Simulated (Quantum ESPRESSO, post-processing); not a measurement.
# 1T-ZrSe2, 1 layer: vacuum convergence, part 2 of 2

Which setting serves for 1T-ZrSe2, 1 layer? The runs below step through one kind of setting.

Quantum ESPRESSO 7.5; plane-wave DFT, PBE, SSSP efficiency pseudopotentials.

So far. Step 3 (Potential by pp.x): Inside the slab this potential holds the local part of the pseudopotentials, which can be repulsive at the nuclei; only its value in the vacuum has a meaning of its own. Step 5 (Electrostatic potential): Counted from each run's own zero (the valence top), the vacuum level differs from the first run's by -1 meV.

## Step 6: SCF with pw.x: 14 Å of vacuum

c4.in reads:

```
&control
  prefix = 'c4'
  outdir = './out'
  pseudo_dir = './pseudo'
  calculation = 'scf'
  tprnfor = .true.
/
&system
  ibrav = 0
  nat = 3
  ntyp = 2
  ecutwfc = 45
  ecutrho = 360
  occupations = 'smearing'
  smearing = 'fd'
  degauss = 0.004
/
&electrons
  conv_thr = 1e-07
  mixing_beta = 0.4
  electron_maxstep = 120
  mixing_mode = 'local-TF'
/
ATOMIC_SPECIES
  Se  78.9710  Se_pbe_v1.uspp.F.UPF
  Zr  91.2240  Zr_pbe_v1.uspp.F.UPF
CELL_PARAMETERS angstrom
  3.80000000000000 0.00000000000000 0.00000000000000
  -1.90000000000000 3.29089653438087 0.00000000000000
  0.00000000000000 0.00000000000000 17.46334616616166
ATOMIC_POSITIONS crystal
  Se  0.666666666667 0.333333333333 0.400839560380
  Zr  0.000000000000 0.000000000000 0.500000000000
  Se  0.333333333333 0.666666666667 0.599160439620
K_POINTS automatic
  6 6 1 0 0 0
```

On the command line:

```sh
OMP_NUM_THREADS=1 mpirun -n 4 pw.x -nk 2 -in c4.in > c4.out
```

Output:

```text
[banner, memory and clock lines left out]
Program PWSCF v.7.5 starts
[...]
Message from routine setup:
[...]
number of electrons       =        24.00
     number of Kohn-Sham states=           16
     kinetic-energy cutoff     =      45.0000  Ry
     charge density cutoff     =     360.0000  Ry
[...]
number of k points=     7  Fermi-Dirac smearing, width (Ry)=  0.0040
[...]
Dense  grid:   170203 G-vectors     FFT dimensions: (  45,  45, 200)
[...]
negative rho (up, down):  6.215E-02 0.000E+00
     Starting wfcs are   21 randomized atomic wfcs
[...]
negative rho (up, down):  6.180E-02 0.000E+00
[...]
estimated scf accuracy    <       0.15756994 Ry
[...]
negative rho (up, down):  6.231E-02 0.000E+00
[...]
estimated scf accuracy    <       0.06250778 Ry
[...]
negative rho (up, down):  6.399E-02 0.000E+00
[...]
estimated scf accuracy    <       0.01267972 Ry
[...]
negative rho (up, down):  6.467E-02 0.000E+00
[...]
estimated scf accuracy    <       0.01079996 Ry
[...]
negative rho (up, down):  6.370E-02 0.000E+00
[...]
estimated scf accuracy    <       0.00093833 Ry
[...]
negative rho (up, down):  6.407E-02 0.000E+00
[...]
estimated scf accuracy    <       0.00432255 Ry
[...]
negative rho (up, down):  6.404E-02 0.000E+00
[...]
estimated scf accuracy    <       0.00019103 Ry
[...]
negative rho (up, down):  6.464E-02 0.000E+00
[...]
estimated scf accuracy    <       0.00014698 Ry
[...]
negative rho (up, down):  6.417E-02 0.000E+00
[...]
estimated scf accuracy    <       0.00001034 Ry
[...]
negative rho (up, down):  6.413E-02 0.000E+00
[...]
estimated scf accuracy    <       0.00001281 Ry
[...]
negative rho (up, down):  6.411E-02 0.000E+00
[...]
estimated scf accuracy    <       0.00000056 Ry
[...]
negative rho (up, down):  6.410E-02 0.000E+00
[...]
the Fermi energy is    -0.8523 ev
!    total energy              =    -186.64008815 Ry
     estimated scf accuracy    <          8.2E-09 Ry
     smearing contrib. (-TS)   =      -0.00061095 Ry
     internal energy E=F+TS    =    -186.63947720 Ry
[...]
one-electron contribution =    -505.65495102 Ry
     hartree contribution      =     253.72043461 Ry
     xc contribution           =     -77.01682952 Ry
     ewald contribution        =     142.31186872 Ry
     convergence has been achieved in  12 iterations
     negative rho (up, down):  6.410E-02 0.000E+00
[...]
Total force =     0.072976     Total SCF correction =     0.000140
[...]
```

It took 11 s on 4 MPI ranks of AMD EPYC 9R45, shared host; peak memory 0.74 GiB; 41 s of CPU time.

This step gave:

* Fermi energy: -0.8523 eV
* valence top, on the run's zero: -0.9045 eV
* conduction bottom, on the run's zero: -0.7681 eV
* gap by band count: 0.1363 eV

The program's own clock; routines nest. Time by routine:

```
  routine  wall time (s)  calls
    PWSCF           9.89      1
electrons           8.44      1
 sum_band           3.06     13
     newd           2.59     13
  c_bands           1.46     13
  cegterg           1.23     52
 init_run           1.02      1
    h_psi           0.98    186
  mix_rho           0.94     13
     fftw            0.9   4896
 vloc_psi            0.8    186
     ffts           0.79   1249
 v_of_rho           0.59     13
      fft           0.48    179
```

## Step 7: Potential by pp.x

c4.pot.in reads:

```
&inputpp
  prefix = 'c4'
  outdir = './out'
  filplot = 'c4.pot.dat'
  plot_num = 11
/
```

On the command line:

```sh
OMP_NUM_THREADS=1 mpirun -n 4 pp.x -in c4.pot.in > c4.pot.out
```

Wall time 1.4 s (4 MPI ranks); peak memory 0.17 GiB; 4.9 s of CPU time.

Counted from each run's own zero (the valence top), the vacuum level differs from the first run's by -1 meV.

## Step 8: SCF with pw.x: 12 Å of vacuum

c6.in is the input of step 6 with these lines changed:

```diff
@@ -1,3 +1,3 @@
 &control
-  prefix = 'c4'
+  prefix = 'c6'
   outdir = './out'
@@ -29,7 +29,7 @@
   -1.90000000000000 3.29089653438087 0.00000000000000
-  0.00000000000000 0.00000000000000 17.46334616616166
+  0.00000000000000 0.00000000000000 15.46334616616166
 ATOMIC_POSITIONS crystal
-  Se  0.666666666667 0.333333333333 0.400839560380
+  Se  0.666666666667 0.333333333333 0.388014336323
   Zr  0.000000000000 0.000000000000 0.500000000000
-  Se  0.333333333333 0.666666666667 0.599160439620
+  Se  0.333333333333 0.666666666667 0.611985663677
 K_POINTS automatic
```

On the command line:

```sh
OMP_NUM_THREADS=1 mpirun -n 4 pw.x -nk 2 -in c6.in > c6.out
```

Output:

```text
[banner, memory and clock lines left out]
Program PWSCF v.7.5 starts
[...]
Message from routine setup:
[...]
number of electrons       =        24.00
     number of Kohn-Sham states=           16
     kinetic-energy cutoff     =      45.0000  Ry
     charge density cutoff     =     360.0000  Ry
[...]
number of k points=     7  Fermi-Dirac smearing, width (Ry)=  0.0040
[...]
Dense  grid:   150669 G-vectors     FFT dimensions: (  45,  45, 180)
[...]
negative rho (up, down):  6.211E-02 0.000E+00
     Starting wfcs are   21 randomized atomic wfcs
[...]
negative rho (up, down):  6.201E-02 0.000E+00
[...]
estimated scf accuracy    <       0.15767237 Ry
[...]
negative rho (up, down):  6.264E-02 0.000E+00
[...]
estimated scf accuracy    <       0.06225202 Ry
[...]
negative rho (up, down):  6.389E-02 0.000E+00
[...]
estimated scf accuracy    <       0.01262117 Ry
[...]
negative rho (up, down):  6.453E-02 0.000E+00
[...]
estimated scf accuracy    <       0.01052759 Ry
[...]
negative rho (up, down):  6.374E-02 0.000E+00
[...]
estimated scf accuracy    <       0.00088631 Ry
[...]
negative rho (up, down):  6.401E-02 0.000E+00
[...]
estimated scf accuracy    <       0.00469339 Ry
[...]
negative rho (up, down):  6.399E-02 0.000E+00
[...]
estimated scf accuracy    <       0.00013583 Ry
[...]
negative rho (up, down):  6.400E-02 0.000E+00
[...]
estimated scf accuracy    <       0.00006373 Ry
[...]
negative rho (up, down):  6.404E-02 0.000E+00
[...]
estimated scf accuracy    <       0.00000400 Ry
[...]
negative rho (up, down):  6.404E-02 0.000E+00
[...]
estimated scf accuracy    <       0.00000951 Ry
[...]
negative rho (up, down):  6.404E-02 0.000E+00
[...]
the Fermi energy is    -0.2622 ev
!    total energy              =    -186.64008764 Ry
     estimated scf accuracy    <       0.00000009 Ry
     smearing contrib. (-TS)   =      -0.00061146 Ry
     internal energy E=F+TS    =    -186.63947619 Ry
[...]
one-electron contribution =    -411.39706649 Ry
     hartree contribution      =     207.11001526 Ry
     xc contribution           =     -77.01686092 Ry
     ewald contribution        =      94.66443596 Ry
     convergence has been achieved in  11 iterations
     negative rho (up, down):  6.404E-02 0.000E+00
[...]
Total force =     0.072854     Total SCF correction =     0.000552
[...]
```

Run time: 8.9 s. Hardware: 4 MPI ranks; peak memory 0.55 GiB.

This step gave:

| Item | Value |
| --- | --- |
| Fermi energy | -0.2622 eV |
| valence top, on the run's zero | -0.3143 eV |
| conduction bottom, on the run's zero | -0.1782 eV |
| gap by band count | 0.1361 eV |

The program's own clock; routines nest. Time by routine:

```
  routine  wall time (s)  calls
    PWSCF           8.19      1
electrons           6.95      1
 sum_band           2.49     12
     newd           2.09     12
  c_bands           1.31     12
  cegterg           1.16     48
    h_psi           0.94    174
     fftw           0.88   4630
 init_run           0.86      1
 vloc_psi           0.79    174
  mix_rho           0.72     12
     ffts           0.57   1024
      fft           0.53    166
 v_of_rho           0.51     12
```

## Step 9: Potential by pp.x

c6.pot.in reads:

```
&inputpp
  prefix = 'c6'
  outdir = './out'
  filplot = 'c6.pot.dat'
  plot_num = 11
/
```

On the command line:

```sh
OMP_NUM_THREADS=1 mpirun -n 4 pp.x -in c6.pot.in > c6.pot.out
```

Wall time 1.5 s (4 MPI ranks); peak memory 0.16 GiB; 5 s of CPU time.

Counted from each run's own zero (the valence top), the vacuum level differs from the first run's by -0 meV.

## Step 10: Self-consistent run: 10 Å of vacuum

c8.in is the input of step 8 with these lines changed:

```diff
@@ -1,3 +1,3 @@
 &control
-  prefix = 'c6'
+  prefix = 'c8'
   outdir = './out'
@@ -29,7 +29,7 @@
   -1.90000000000000 3.29089653438087 0.00000000000000
-  0.00000000000000 0.00000000000000 15.46334616616166
+  0.00000000000000 0.00000000000000 13.46334616616166
 ATOMIC_POSITIONS crystal
-  Se  0.666666666667 0.333333333333 0.388014336323
+  Se  0.666666666667 0.333333333333 0.371378700235
   Zr  0.000000000000 0.000000000000 0.500000000000
-  Se  0.333333333333 0.666666666667 0.611985663677
+  Se  0.333333333333 0.666666666667 0.628621299765
 K_POINTS automatic
```

On the command line:

```sh
OMP_NUM_THREADS=1 mpirun -n 4 pw.x -nk 2 -in c8.in > c8.out
```

Output:

```text
[banner, memory and clock lines left out]
Program PWSCF v.7.5 starts
[...]
Message from routine setup:
[...]
number of electrons       =        24.00
     number of Kohn-Sham states=           16
     kinetic-energy cutoff     =      45.0000  Ry
     charge density cutoff     =     360.0000  Ry
[...]
number of k points=     7  Fermi-Dirac smearing, width (Ry)=  0.0040
[...]
Dense  grid:   131205 G-vectors     FFT dimensions: (  45,  45, 160)
[...]
negative rho (up, down):  6.200E-02 0.000E+00
     Starting wfcs are   21 randomized atomic wfcs
[...]
negative rho (up, down):  6.169E-02 0.000E+00
[...]
estimated scf accuracy    <       0.15741094 Ry
[...]
negative rho (up, down):  6.217E-02 0.000E+00
[...]
estimated scf accuracy    <       0.06249862 Ry
[...]
negative rho (up, down):  6.380E-02 0.000E+00
[...]
estimated scf accuracy    <       0.01245234 Ry
[...]
negative rho (up, down):  6.450E-02 0.000E+00
[...]
estimated scf accuracy    <       0.01003303 Ry
[...]
negative rho (up, down):  6.357E-02 0.000E+00
[...]
estimated scf accuracy    <       0.00078252 Ry
[...]
negative rho (up, down):  6.394E-02 0.000E+00
[...]
estimated scf accuracy    <       0.00380084 Ry
[...]
negative rho (up, down):  6.387E-02 0.000E+00
[...]
estimated scf accuracy    <       0.00007711 Ry
[...]
negative rho (up, down):  6.385E-02 0.000E+00
[...]
estimated scf accuracy    <       0.00003358 Ry
[...]
negative rho (up, down):  6.391E-02 0.000E+00
[...]
estimated scf accuracy    <       0.00000126 Ry
[...]
negative rho (up, down):  6.392E-02 0.000E+00
[...]
estimated scf accuracy    <       0.00000329 Ry
[...]
negative rho (up, down):  6.391E-02 0.000E+00
[...]
the Fermi energy is     0.5032 ev
!    total energy              =    -186.64008326 Ry
     estimated scf accuracy    <       0.00000004 Ry
     smearing contrib. (-TS)   =      -0.00061088 Ry
     internal energy E=F+TS    =    -186.63947238 Ry
[...]
one-electron contribution =    -319.47311731 Ry
     hartree contribution      =     161.82297056 Ry
     xc contribution           =     -77.01684539 Ry
     ewald contribution        =      48.02751976 Ry
     convergence has been achieved in  11 iterations
     negative rho (up, down):  6.391E-02 0.000E+00
[...]
Total force =     0.072899     Total SCF correction =     0.000471
[...]
```

Wall time 8.1 s (4 MPI ranks); peak memory 0.68 GiB; 32 s of CPU time.

This step gave:

```
free energy                          : -2539.3677 eV
energy at zero smearing              : -2539.3635 eV
Fermi energy                         : 0.5032 eV
valence top, on the run's zero       : 0.4510 eV
conduction bottom, on the run's zero : 0.5873 eV
gap by band count                    : 0.1363 eV
```

The program's own clock; routines nest. Time by routine:

```
  routine  wall time (s)  calls
    PWSCF           7.45      1
electrons           6.12      1
 sum_band            2.2     12
     newd           1.88     12
  c_bands           1.19     12
  cegterg           1.04     48
 init_run           0.97      1
    h_psi           0.84    189
     fftw            0.8   4714
 vloc_psi           0.72    189
     ffts           0.66    928
  mix_rho           0.56     12
      fft           0.46    166
 v_of_rho           0.45     12
```

## Step 11: Electrostatic potential

c8.pot.in reads:

```
&inputpp
  prefix = 'c8'
  outdir = './out'
  filplot = 'c8.pot.dat'
  plot_num = 11
/
```

On the command line:

```sh
OMP_NUM_THREADS=1 mpirun -n 4 pp.x -in c8.pot.in > c8.pot.out
```

Elapsed: 1.4 s, on 4 MPI ranks; peak memory 0.14 GiB.

Numbers from this step:

* potential in the middle of the vacuum, over the valence top: 5.463 eV

Counted from each run's own zero (the valence top), the vacuum level differs from the first run's by -1 meV.

## Step 12: Ground state: 8 Å of vacuum

c10.in is the input of step 10 with these lines changed:

```diff
@@ -1,3 +1,3 @@
 &control
-  prefix = 'c8'
+  prefix = 'c10'
   outdir = './out'
@@ -29,7 +29,7 @@
   -1.90000000000000 3.29089653438087 0.00000000000000
-  0.00000000000000 0.00000000000000 13.46334616616166
+  0.00000000000000 0.00000000000000 11.46334616616166
 ATOMIC_POSITIONS crystal
-  Se  0.666666666667 0.333333333333 0.371378700235
+  Se  0.666666666667 0.333333333333 0.348938254330
   Zr  0.000000000000 0.000000000000 0.500000000000
-  Se  0.333333333333 0.666666666667 0.628621299765
+  Se  0.333333333333 0.666666666667 0.651061745670
 K_POINTS automatic
```

On the command line:

```sh
OMP_NUM_THREADS=1 mpirun -n 4 pw.x -nk 2 -in c10.in > c10.out
```

Output:

```text
[banner, memory and clock lines left out]
Program PWSCF v.7.5 starts
[...]
Message from routine setup:
[...]
number of electrons       =        24.00
     number of Kohn-Sham states=           16
     kinetic-energy cutoff     =      45.0000  Ry
     charge density cutoff     =     360.0000  Ry
[...]
number of k points=     7  Fermi-Dirac smearing, width (Ry)=  0.0040
[...]
Dense  grid:   111695 G-vectors     FFT dimensions: (  45,  45, 135)
[...]
negative rho (up, down):  6.094E-02 0.000E+00
     Starting wfcs are   21 randomized atomic wfcs
[...]
negative rho (up, down):  6.063E-02 0.000E+00
[...]
estimated scf accuracy    <       0.15729034 Ry
[...]
negative rho (up, down):  6.115E-02 0.000E+00
[...]
estimated scf accuracy    <       0.06243520 Ry
[...]
negative rho (up, down):  6.286E-02 0.000E+00
[...]
estimated scf accuracy    <       0.01234955 Ry
[...]
negative rho (up, down):  6.361E-02 0.000E+00
[...]
estimated scf accuracy    <       0.00966113 Ry
[...]
negative rho (up, down):  6.270E-02 0.000E+00
[...]
estimated scf accuracy    <       0.00065947 Ry
[...]
negative rho (up, down):  6.304E-02 0.000E+00
[...]
estimated scf accuracy    <       0.00294988 Ry
[...]
negative rho (up, down):  6.297E-02 0.000E+00
[...]
estimated scf accuracy    <       0.00002905 Ry
[...]
negative rho (up, down):  6.294E-02 0.000E+00
[...]
estimated scf accuracy    <       0.00001651 Ry
[...]
negative rho (up, down):  6.298E-02 0.000E+00
[...]
estimated scf accuracy    <       0.00000054 Ry
[...]
negative rho (up, down):  6.299E-02 0.000E+00
[...]
estimated scf accuracy    <       0.00000081 Ry
[...]
negative rho (up, down):  6.298E-02 0.000E+00
[...]
the Fermi energy is     1.5368 ev
!    total energy              =    -186.64002992 Ry
     estimated scf accuracy    <       0.00000001 Ry
     smearing contrib. (-TS)   =      -0.00061067 Ry
     internal energy E=F+TS    =    -186.63941926 Ry
[...]
one-electron contribution =    -231.10205483 Ry
     hartree contribution      =     118.54968166 Ry
     xc contribution           =     -77.01707071 Ry
     ewald contribution        =       2.93002463 Ry
     convergence has been achieved in  11 iterations
     negative rho (up, down):  6.298E-02 0.000E+00
[...]
Total force =     0.072951     Total SCF correction =     0.000261
[...]
```

Elapsed: 6.8 s, on 4 MPI ranks; peak memory 0.46 GiB; 26 s of CPU time.

Numbers from this step:

* free energy: -2539.3670 eV
* energy at zero smearing: -2539.3628 eV
* Fermi energy: 1.537 eV
* valence top, on the run's zero: 1.485 eV
* conduction bottom, on the run's zero: 1.621 eV
* gap by band count: 0.1364 eV

The program's own clock; routines nest. Time by routine:

```
  routine  wall time (s)  calls
    PWSCF           6.15      1
electrons            5.1      1
 sum_band            1.9     12
     newd           1.58     12
  c_bands           0.95     12
  cegterg           0.83     48
 init_run           0.72      1
    h_psi           0.66    184
     fftw           0.62   4598
 vloc_psi           0.56    184
     ffts           0.49    820
  mix_rho           0.41     12
 v_of_rho            0.4     12
  potinit            0.3      1
```

## Step 13: Potential by pp.x

c10.pot.in reads:

```
&inputpp
  prefix = 'c10'
  outdir = './out'
  filplot = 'c10.pot.dat'
  plot_num = 11
/
```

On the command line:

```sh
OMP_NUM_THREADS=1 mpirun -n 4 pp.x -in c10.pot.in > c10.pot.out
```

Run time: 1.2 s. Hardware: 4 MPI ranks; peak memory 0.14 GiB; 3.9 s of CPU time.

This step gave:

```
potential in the middle of the vacuum, over the valence top : 5.458 eV
```

Counted from each run's own zero (the valence top), the vacuum level differs from the first run's by -7 meV.

## Step 14: The series side by side

All levels:

```
         level  vacuum level over the valence top (eV)  its change from the first (meV)  energy from the first (meV an atom)  SCF iterations  wall time (s)  peak memory (GiB)  CPU time (s)
24 Å of vacuum                                   5.464                                0                                    0              14          19.73               1.22         77.89
18 Å of vacuum                                   5.464                          -0.8606                             -4.76e-4              13          14.29               0.98         56.25
14 Å of vacuum                                   5.464                          -0.6581                             -3.63e-4              12          10.59               0.74         41.42
12 Å of vacuum                                   5.464                          -0.2789                             0.003107              11           8.87               0.55         34.62
10 Å of vacuum                                   5.463                           -1.069                              0.02166              11           8.13               0.68         31.64
 8 Å of vacuum                                   5.458                           -6.676                               0.2631              11           6.84               0.46         26.47
```

## Step 15: Summary of results

```yaml
vacuum_level_over_the_valence_top_24_a_of_vacuum: 5.464 eV
cheapest_step_of_the_main_series_that_with_all_steps_before_it_keeps_the_vacuum_level_within_20_mev_of_the_first: 8 Å of vacuum: -7 meV, 26 s of CPU time against 78 s
setting_with_the_largest_shift_of_the_level: 8 Å of vacuum: -7 meV
```

In words: The cheapest step of the main series that, with all steps before it, keeps the vacuum level within 20 meV of the first is 8 Å of vacuum: -7 meV, 26 s of CPU time against 78 s. Over the series the energy moves by up to 0.263 meV an atom and the vacuum level by up to 7 meV. The level is read in the middle of the vacuum, where a short gap still holds the tails of both faces. The times come from a shared host and are rough. Peak memory is sampled during the run and can miss the peak. The geometry is as built, not relaxed.

[Logs are printed without paths, hosts, clocks, repeated set-up lines and the standing remarks that a program may print on its own settings, such as how far it seeks lower states.]

[Hosts, paths, dates, database ids (printed as entryN), source tags and the programs' standing remarks are cut or masked in the printed files.]

[Maps of the electrostatic potential energy from the unnamed code leave out the sawtooth potential of an applied field or a dipole correction, so their vacuum need not be flat; planar profiles and work functions include it.]
